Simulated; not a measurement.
# Simulated STM of Cr monolayer on Ir(100), started antiferromagnetic

Wanted: filled- and empty-state images of Cr monolayer on Ir(100), started antiferromagnetic.

Main program and level: unnamed code; plane-wave DFT, PBE, built-in PAW, in the first sound run; inputs show where later runs differ.

Most raw output is cut from this account.

### 1. The structure

The cell holds 10 atoms: 8 Ir and 2 Cr. Its edges and angles: a = 3.840 Å, b = 3.840 Å, c = 24.664 Å, α = 90.0°, β = 90.0°, γ = 90.0°. Vacuum lies along c.

### 2. Relaxation

The structure is relaxed first, because levels and dipoles at a surface follow the positions of the outer atoms.

input.yaml

```yaml
crystal:
  lattice:
    - [3.84, 0.0, 0.0]
    - [0.0, 3.84, 0.0]
    - [0.0, 0.0, 24.6636595745]
  atoms:
    - { symbol: Ir, position: [0.0, 0.0, 0.3446366089] }
    - { symbol: Ir, position: [0.5, 0.5, 0.3446366089] }
    - { symbol: Ir, position: [0.0, 0.5, 0.4224839371] }
    - { symbol: Ir, position: [0.5, 0.0, 0.4224839371] }
    - { symbol: Ir, position: [0.0, 0.0, 0.5003312652] }
    - { symbol: Ir, position: [0.5, 0.5, 0.5003312652] }
    - { symbol: Ir, position: [0.0, 0.5, 0.5781785934] }
    - { symbol: Ir, position: [0.5, 0.0, 0.5781785934] }
    - { symbol: Cr, position: [0.0, 0.0, 0.6553633911], spin: 3.0 }
    - { symbol: Cr, position: [0.5, 0.5, 0.6553633911], spin: -3.0 }
magnetization:
  spin_polarized: true
kpoints:
  mp_grid: { grid: [7, 7, 1] }
hamiltonian:
  xc: pbe
scf:
  occupations: { method: fermi_dirac, width: 0.1 }
  convergence: { dr2_threshold: 1.0e-08 }
efield:
  axis: 3
  dipole_correction: true
  ramp_position: 0.97
  ramp_width: 0.06
relax:
  f_tol: 0.015
  max_steps: 90
  constraints: [{ sites: [0, 1, 2, 3] }]
output:
  write_potential: true
  write_density: true
  volumetric_format: npy
```

Started as:

```
$ dft run input.yaml --threads 4 --pin off --max-ram 12288MiB --backend cpu --events-out ev --progress --plain --runs-dir out
```

Elapsed: 71 s, on 4 threads of Intel Xeon Platinum 8375C at 2.90GHz (Ice Lake), shared host; peak memory 1.4 GiB; 4.5 min of CPU time.

Step by step:

```tsv
step	energy less that of the first step (eV)	largest force component (eV/Å)
1	0.0000	0.9158
2	-0.0655	0.2190
3	-0.0961	0.2213
4	-0.1017	0.0091
```

Forces are held to the 8 operations that the run works with; a distortion that breaks them can't arise in this run.

The atoms that moved most (Å):

```tsv
atom	dx	dy	dz	length
Ir7	0.000	0.000	0.082	0.082
Ir8	0.000	0.000	0.082	0.082
Cr9	0.000	0.000	-0.052	0.052
Cr10	0.000	0.000	-0.052	0.052
```

Numbers from this step:

```yaml
energy_at_zero_smearing: -102232.8383 eV
work_function_upper_face: 4.436 eV
work_function_lower_face: 5.503 eV
dipole_along_the_normal: 0.08691 e·Å
step_between_the_vacuum_levels: -1.066 eV
```

Site moment by atom:

```tsv
atom	site moment (μB)
Ir1	-0.03
Ir2	0.03
Ir3	0.00
Ir4	0.00
Ir5	0.06
Ir6	-0.06
Ir7	0.00
Ir8	0.00
Cr9	2.68
Cr10	-2.68
```

The relaxation took 4 steps and lowered the energy by 0.10 eV; the largest force on the free atoms ends at 0.0091 eV/Å.

The work function of the upper face is 4.44 eV.

### 3. Images and spectra

This step: plane-wave DFT, PBE, built-in PAW; Tersoff-Hamann images.

In the Tersoff-Hamann model the current follows the density of the states between the Fermi level and the bias, at the tip's place. That density is a faint tail, so the mesh is dense, empty bands are added and converged tightly, and narrow windows give the spectrum.

input.yaml

```yaml
crystal:
  lattice:
    - [3.84, 0.0, 0.0]
    - [0.0, 3.84, 0.0]
    - [0.0, 0.0, 24.6636595745]
  atoms:
    - { symbol: Ir, position: [0.0, 0.0, 0.3446366089] }
    - { symbol: Ir, position: [0.5, 0.5, 0.3446366089] }
    - { symbol: Ir, position: [0.0, 0.5, 0.4224839371] }
    - { symbol: Ir, position: [0.5, 0.0, 0.4224839371] }
    - { symbol: Ir, position: [0.0, 0.0, 0.5005245886] }
    - { symbol: Ir, position: [0.5, 0.5, 0.5005245884] }
    - { symbol: Ir, position: [0.0, 0.5, 0.5815043366] }
    - { symbol: Ir, position: [0.5, 0.0, 0.5815043366] }
    - { symbol: Cr, position: [0.0, 0.0, 0.65323807], spin: 3.0 }
    - { symbol: Cr, position: [0.5, 0.5, 0.6532380712], spin: -3.0 }
magnetization:
  spin_polarized: true
kpoints:
  mp_grid: { grid: [16, 16, 1] }
hamiltonian:
  xc: pbe
scf:
  occupations: { method: fermi_dirac, width: 0.05 }
  convergence: { dr2_threshold: 1.0e-09 }
  n_extra_bands: 22
efield:
  axis: 3
  dipole_correction: true
  ramp_position: 0.97
  ramp_width: 0.06
output:
  band_densities:
    - { e_range: [-0.05, 0] }
    - { e_range: [-0.4, 0] }
    - { e_range: [-1.2, 0] }
    - { e_range: [0, 0.05] }
    - { e_range: [0, 0.4] }
    - { e_range: [0, 1.2] }
    - { e_range: [-2.0, -1.8] }
    - { e_range: [-1.8, -1.6] }
    - { e_range: [-1.6, -1.4] }
    - { e_range: [-1.4, -1.2] }
    - { e_range: [-1.2, -1.0] }
    - { e_range: [-1.0, -0.8] }
    - { e_range: [-0.8, -0.6] }
    - { e_range: [-0.6, -0.4] }
    - { e_range: [-0.4, -0.2] }
    - { e_range: [-0.2, 0.0] }
    - { e_range: [0.0, 0.2] }
    - { e_range: [0.2, 0.4] }
    - { e_range: [0.4, 0.6] }
    - { e_range: [0.6, 0.8] }
    - { e_range: [0.8, 1.0] }
    - { e_range: [1.0, 1.2] }
    - { e_range: [1.2, 1.4] }
    - { e_range: [1.4, 1.6] }
    - { e_range: [1.6, 1.8] }
    - { e_range: [1.8, 2.0] }
  band_residual_tolerance: 0.0001
  dos: { projected: true, e_range: [-5, 4] }
  write_potential: true
  write_density: true
  volumetric_format: npy
```

Elapsed: 2.2 min, on 4 threads; peak memory 3.6 GiB.

Numbers from this step:

* energy at zero smearing: -102232.8606 eV
* work function, upper face: 4.443 eV
* work function, lower face: 5.493 eV
* dipole along the normal: 0.08553 e·Å
* decay constant at -0.05 V: 1.110 Å⁻¹
* decay constant at -0.4 V: 1.131 Å⁻¹
* decay constant at -1.2 V: 1.156 Å⁻¹
* decay constant at +0.05 V: 1.033 Å⁻¹
* decay constant at +0.4 V: 1.070 Å⁻¹
* decay constant at +1.2 V: 1.021 Å⁻¹
* step between the vacuum levels: -1.050 eV

Tip height over the top atom over a1 and a2. Constant current at the density 3.112e-05 e/Å^3, sample bias +0.05 V.

Ten even steps from '_' (2.979 Å) to '@' (3.009 Å):
```
____..::==++**##%%%%%%############%%%%%%##**++==::..__
....::--==++##%%%%%%%%%%########%%%%%%%%%%##++==--::..
::::--==++####%%%%%%%%%%%%####%%%%%%%%%%%%####++==--::
======++**##%%%%@@%%%%%%%%%%%%%%%%%%%%@@%%%%##**++====
++++++####%%@@@@@@@@%%%%%%%%%%%%%%%%@@@@@@@@%%####++++
****####%%@@@@@@@@@@%%%%%%####%%%%%%@@@@@@@@@@%%####**
####%%%%%%@@@@@@@@@@%%############%%@@@@@@@@@@%%%%%%##
##%%%%%%@@@@@@@@@@%%####**++++**####%%@@@@@@@@@@%%%%%%
%%%%%%%%%%@@@@@@%%##**++++====++++**##%%@@@@@@%%%%%%%%
##%%%%%%%%%%%%%%##**++==--------==++**##%%%%%%%%%%%%%%
####%%%%%%%%%%####++==--::....::--==++####%%%%%%%%%%##
######%%%%%%%%##**++--::..____..::--++**##%%%%%%%%####
########%%%%####++==--..________..--==++####%%%%######
########%%%%####++==--..________..--==++####%%%%######
######%%%%%%%%##**++--::..____..::--++**##%%%%%%%%####
####%%%%%%%%%%####++==--::....::--==++####%%%%%%%%%%##
##%%%%%%%%%%%%%%##**++==--------==++**##%%%%%%%%%%%%%%
%%%%%%%%%%@@@@@@%%##**++++====++++**##%%@@@@@@%%%%%%%%
##%%%%%%@@@@@@@@@@%%####**++++**####%%@@@@@@@@@@%%%%%%
####%%%%%%@@@@@@@@@@%%############%%@@@@@@@@@@%%%%%%##
****####%%@@@@@@@@@@%%%%%%####%%%%%%@@@@@@@@@@%%####**
++++++####%%@@@@@@@@%%%%%%%%%%%%%%%%@@@@@@@@%%####++++
======++**##%%%%@@%%%%%%%%%%%%%%%%%%%%@@%%%%##**++====
::::--==++####%%%%%%%%%%%%####%%%%%%%%%%%%####++==--::
....::--==++##%%%%%%%%%%########%%%%%%%%%%##++==--::..
____..::==++**##%%%%%%############%%%%%%##**++==::..__
____..::==++**####%%################%%####**++==::..__
```
Columns: a1 from 0 to 0.963; rows upwards: a2 from 0 to 0.963.

Tip height over the top atom over a1 and a2. Constant current at the density 3.384e-04 e/Å^3, sample bias -0.4 V, tip polarisation 0.4 along the up spin.

Ten even steps from '0' (2.92 Å) to '9' (3.03 Å):
```
555567788999999999988776555
555667788999999999988776655
556677788889999998888777665
666777788888888888888777766
777777777777777777777777777
777777777777666677777777777
888887777666555566677778888
888887776655444455667778888
999887766544333344566778899
999887765432222223456778899
999987765422111122456778999
999987654321000012345678999
999987654321000012345678999
999987654321000012345678999
999987654321000012345678999
999987765422111122456778999
999887765432222223456778899
999887766544333344566778899
888887776655444455667778888
888887777666555566677778888
777777777777666677777777777
777777777777777777777777777
666777788888888888888777766
556677788889999998888777665
555667788999999999988776655
555567788999999999988776555
455567788999999999988776555
```
Columns: a1 from 0 to 0.963; rows upwards: a2 from 0 to 0.963.

Tip height over the top atom over a1 and a2. Constant current at the density 1.172e-05 e/Å^3, sample bias -0.4 V.

Values in Å, 12 rows by 16 columns, each cell a mean:
```
4.489 4.490 4.492 4.497 4.501 4.505 4.508 4.510 4.510 4.510 4.507 4.503 4.499 4.495 4.491 4.489
4.492 4.493 4.495 4.498 4.501 4.504 4.506 4.507 4.507 4.507 4.505 4.503 4.500 4.496 4.494 4.492
4.498 4.499 4.499 4.500 4.501 4.501 4.502 4.502 4.502 4.502 4.502 4.501 4.500 4.499 4.499 4.498
4.504 4.504 4.503 4.502 4.500 4.498 4.497 4.496 4.495 4.496 4.497 4.499 4.501 4.502 4.503 4.504
4.509 4.508 4.506 4.503 4.500 4.496 4.493 4.491 4.490 4.491 4.494 4.497 4.501 4.505 4.507 4.509
4.511 4.510 4.508 4.504 4.499 4.495 4.490 4.488 4.487 4.489 4.492 4.496 4.501 4.506 4.509 4.511
4.511 4.510 4.507 4.503 4.499 4.495 4.491 4.489 4.488 4.490 4.493 4.497 4.501 4.505 4.508 4.510
4.507 4.506 4.505 4.503 4.500 4.497 4.494 4.493 4.492 4.493 4.495 4.498 4.501 4.504 4.506 4.507
4.502 4.502 4.501 4.501 4.500 4.499 4.499 4.498 4.498 4.499 4.499 4.500 4.501 4.501 4.501 4.502
4.495 4.496 4.497 4.499 4.501 4.502 4.504 4.504 4.504 4.504 4.503 4.502 4.500 4.498 4.496 4.496
4.490 4.491 4.493 4.497 4.501 4.504 4.507 4.509 4.509 4.508 4.506 4.503 4.499 4.496 4.492 4.491
4.488 4.489 4.491 4.496 4.501 4.505 4.509 4.511 4.511 4.510 4.507 4.503 4.499 4.494 4.490 4.489
```
Columns: a1 from 0 to 0.963; rows upwards: a2 from 0 to 0.963.

Tip height over the top atom over a1 and a2. Constant current at the density 1.173e-03 e/Å^3, sample bias -1.2 V.

Ten even steps from '_' (2.989 Å) to '@' (3.010 Å):
```
______..::--==++**##%%@@@@@@@@@@@@%%##**++==--::..____
______..::--==++**##%%@@@@@@@@@@@@%%##**++==--::..____
__....::::--==++**##%%%%%%@@@@%%%%%%##**++==--::::....
..::::::--====++****####%%%%%%%%####****++====--::::::
--------====++++******############******++++====------
==========++++++++++++************++++++++++++========
++++++++++++++++++++++++========++++++++++++++++++++++
************++++========--------========++++**********
########****++++====----::::::::----====++++****######
%%%%%%%%##**++++==--::::........::::--==++++**##%%%%%%
@@@@@@%%####**++==--::..________..::--==++**####%%@@@@
@@@@@@%%%%##**==--::..____________..::--==**##%%%%@@@@
@@@@@@@@%%##**==--::..____________..::--==**##%%@@@@@@
@@@@@@@@%%##**==--::..____________..::--==**##%%@@@@@@
@@@@@@%%%%##**==--::..____________..::--==**##%%%%@@@@
@@@@@@%%####**++==--::..________..::--==++**####%%@@@@
%%%%%%%%##**++++==--::::........::::--==++++**##%%%%%%
########****++++====----::::::::----====++++****######
************++++========--------========++++**********
++++++++++++++++++++++++========++++++++++++++++++++++
==========++++++++++++************++++++++++++========
--------====++++******############******++++====------
..::::::--====++****####%%%%%%%%####****++====--::::::
__....::::--==++**##%%%%%%@@@@%%%%%%##**++==--::::....
______..::--==++**##%%@@@@@@@@@@@@%%##**++==--::..____
______..::--==++**##%%@@@@@@@@@@@@%%##**++==--::..____
________..--==++**##%%@@@@@@@@@@@@%%##**++==--..______
```
Columns: a1 from 0 to 0.963; rows upwards: a2 from 0 to 0.963.

Density over a1 and a2. Constant height 4.5 Å over the top atom, sample bias +0.05 V, tip polarisation 0.4 along the up spin.

Values in units of 1e-6 e/Å³, 12 rows by 16 columns, each cell a mean:
```
1.5 1.5 1.5 1.5 1.5 1.5 1.5 1.5 1.5 1.5 1.5 1.5 1.5 1.5 1.5 1.5
1.5 1.5 1.5 1.5 1.5 1.5 1.5 1.4 1.4 1.4 1.5 1.5 1.5 1.5 1.5 1.5
1.5 1.5 1.5 1.5 1.5 1.4 1.4 1.4 1.4 1.4 1.4 1.4 1.5 1.5 1.5 1.5
1.5 1.5 1.5 1.5 1.4 1.4 1.4 1.4 1.4 1.4 1.4 1.4 1.4 1.5 1.5 1.5
1.5 1.5 1.5 1.4 1.4 1.4 1.4 1.4 1.4 1.4 1.4 1.4 1.4 1.4 1.5 1.5
1.5 1.5 1.4 1.4 1.4 1.4 1.4 1.4 1.4 1.4 1.4 1.4 1.4 1.4 1.5 1.5
1.5 1.5 1.4 1.4 1.4 1.4 1.4 1.4 1.4 1.4 1.4 1.4 1.4 1.4 1.5 1.5
1.5 1.5 1.5 1.4 1.4 1.4 1.4 1.4 1.4 1.4 1.4 1.4 1.4 1.4 1.5 1.5
1.5 1.5 1.5 1.5 1.4 1.4 1.4 1.4 1.4 1.4 1.4 1.4 1.4 1.5 1.5 1.5
1.5 1.5 1.5 1.5 1.5 1.5 1.4 1.4 1.4 1.4 1.4 1.5 1.5 1.5 1.5 1.5
1.5 1.5 1.5 1.5 1.5 1.5 1.5 1.5 1.5 1.5 1.5 1.5 1.5 1.5 1.5 1.5
1.5 1.5 1.5 1.5 1.5 1.5 1.5 1.5 1.5 1.5 1.5 1.5 1.5 1.5 1.5 1.5
```
Columns: a1 from 0 to 0.963; rows upwards: a2 from 0 to 0.963.

Table of local density of states 4 A over the top atom by energy, zero at the Fermi level; values in e/(Å³ eV):

```tsv
energy (eV)	mean over the cell	over the first top atom	over the second top atom	over Cr (atom 9)	over Ir (atom 7)
-1.90	3.8e-6	3.4e-6	3.4e-6	3.4e-6	4.2e-6
-1.70	4.0e-6	3.8e-6	3.8e-6	3.8e-6	4.1e-6
-1.50	9.4e-6	9.5e-6	9.5e-6	9.5e-6	9.4e-6
-1.30	1.2e-5	1.2e-5	1.2e-5	1.2e-5	1.2e-5
-1.10	3.3e-5	3.1e-5	3.1e-5	3.1e-5	3.5e-5
-0.90	6.3e-5	6.1e-5	6.1e-5	6.1e-5	6.5e-5
-0.70	8.7e-5	8.5e-5	8.4e-5	8.5e-5	9.0e-5
-0.50	2.4e-4	2.4e-4	2.4e-4	2.4e-4	2.3e-4
-0.30	1.0e-4	9.9e-5	9.9e-5	9.9e-5	1.1e-4
-0.10	8.0e-5	7.6e-5	7.6e-5	7.6e-5	8.3e-5
-0.03	1.1e-4	1.1e-4	1.1e-4	1.1e-4	1.1e-4
0.03	8.3e-5	8.2e-5	8.2e-5	8.2e-5	8.3e-5
0.10	1.1e-4	1.1e-4	1.1e-4	1.1e-4	1.1e-4
0.30	1.1e-4	1.1e-4	1.1e-4	1.1e-4	1.1e-4
0.50	1.3e-4	1.4e-4	1.3e-4	1.4e-4	1.3e-4
0.70	2.8e-4	3.0e-4	3.0e-4	3.0e-4	2.7e-4
0.90	2.4e-4	2.5e-4	2.5e-4	2.5e-4	2.3e-4
1.10	1.3e-4	1.4e-4	1.4e-4	1.4e-4	1.2e-4
1.30	5.7e-5	6.1e-5	6.1e-5	6.1e-5	5.4e-5
1.50	6.4e-5	6.6e-5	6.6e-5	6.6e-5	6.3e-5
1.70	2.1e-5	2.3e-5	2.3e-5	2.3e-5	1.9e-5
1.90	9.0e-5	9.6e-5	9.6e-5	9.6e-5	8.6e-5
```

Table of spin polarisation of the vacuum states at 4 A by energy, zero at the Fermi level:

```tsv
energy (eV)	mean over the cell	over the first top atom	over the second top atom	over Cr (atom 9)	over Ir (atom 7)
-1.90	1.8e-5	-0.203	0.201	-0.203	-5.8e-4
-1.70	2.0e-5	-0.0923	0.0915	-0.0923	-3.4e-4
-1.50	2.4e-5	0.116	-0.115	0.116	3.2e-4
-1.30	2.4e-5	0.111	-0.110	0.111	2.7e-4
-1.10	2.4e-5	-0.218	0.216	-0.218	-7.1e-4
-0.90	2.6e-5	0.0586	-0.0582	0.0586	1.1e-4
-0.70	2.3e-5	0.0334	-0.0332	0.0334	1.9e-5
-0.50	2.4e-5	0.176	-0.175	0.176	5.1e-4
-0.30	1.9e-5	0.0737	-0.0733	0.0737	1.5e-4
-0.10	1.9e-5	0.117	-0.116	0.117	3.0e-4
-0.03	1.9e-5	0.254	-0.253	0.254	7.6e-4
0.03	2.4e-5	0.0762	-0.0757	0.0762	1.9e-4
0.10	2.3e-5	0.0837	-0.0832	0.0837	2.1e-4
0.30	2.3e-5	0.456	-0.453	0.456	0.00149
0.50	2.5e-5	0.521	-0.518	0.521	0.00180
0.70	2.5e-5	0.417	-0.414	0.417	0.00144
0.90	2.6e-5	0.276	-0.274	0.276	9.4e-4
1.10	2.7e-5	0.239	-0.237	0.239	8.4e-4
1.30	2.7e-5	0.367	-0.364	0.367	0.00130
1.50	2.9e-5	0.121	-0.121	0.121	3.4e-4
1.70	3.1e-5	0.199	-0.198	0.199	7.0e-4
1.90	2.7e-5	-0.218	0.217	-0.218	-8.8e-4
```

States from 0 to 1.2 eV. Planar mean of the window's density against height over the top atom:

```tsv
height over the top atom (Å)	planar mean of the window's density (e/Å³)
1.50	0.0233
1.75	0.0157
2.00	0.0102
2.25	0.00642
2.50	0.00399
2.75	0.00246
3.00	0.00150
3.25	9.1e-4
3.50	5.5e-4
3.75	3.3e-4
4.00	2.0e-4
4.25	1.2e-4
4.50	7.2e-5
4.75	4.3e-5
5.00	2.5e-5
5.25	1.5e-5
5.50	8.9e-6
5.75	5.3e-6
6.00	3.1e-6
6.25	1.9e-6
6.50	1.1e-6
6.75	6.6e-7
7.00	3.9e-7
```

Projected DOS per atom over height of the atomic layer and energy from the Fermi level. Layers: Ir2 Ir2 Ir2 Ir2 Cr2 from below.

Ten even steps from '0' (0.12 states/eV) to '9' (4.71 states/eV), each cell a mean:
```
00000
00000
00001
00003
00019
00001
11101
33212
22212
21112
31123
32126
31215
21111
31221
31121
11121
33421
22331
11220
12230
12130
```
Columns: height of the atomic layer (Å) from 8.5 to 16.1 (not evenly spaced); rows upwards: energy from the Fermi level (eV) from -4.97 to 3.92.

Site moment by atom:

```tsv
atom	site moment (μB)
Ir1	-0.04
Ir2	0.04
Ir3	0.00
Ir4	0.00
Ir5	0.07
Ir6	-0.07
Ir7	0.00
Ir8	0.00
Cr9	2.69
Cr10	-2.69
```

Spin density in the ca plane at fractional y = 0.000, with atoms of Ir and Cr within 0.2 Å of it.

Ten even steps from '0' (-0.1 e/Å³) to '9' (3.2 e/Å³), each cell a mean:
```
00000000000000000000000266200000000000000000
00000000000000000000000011000000000000000000
00000000000000000000000000000000000000000000
00000000000000000000000000000000000000000000
00000000000000000000000000000000000000000000
00000000000000000000000000000000000000000000
00000000000000000000000000000000000000000000
00000000000000000000000000000000000000000000
00000000000000000000000133100000000000000000
00000000000000000000000499410000000000000000
```
Columns run along c (16.0 Å, from fractional 0.29 to 0.94 of the cell), rows up along a (3.8 Å). Atoms in or near the plane, at fractional coordinates: Ir at (0.34, 0.00), Ir at (0.42, 0.50), Ir at (0.50, 0.00), Ir at (0.58, 0.50), Cr at (0.65, 0.00).

[end of part 1 of 3]

[Logs are printed without paths, hosts, clocks, repeated set-up lines and the standing remarks that a program may print on its own settings, such as how far it seeks lower states.]

[Hosts, paths, dates, database ids (printed as entryN), source tags and the programs' standing remarks are cut or masked in the printed files.]
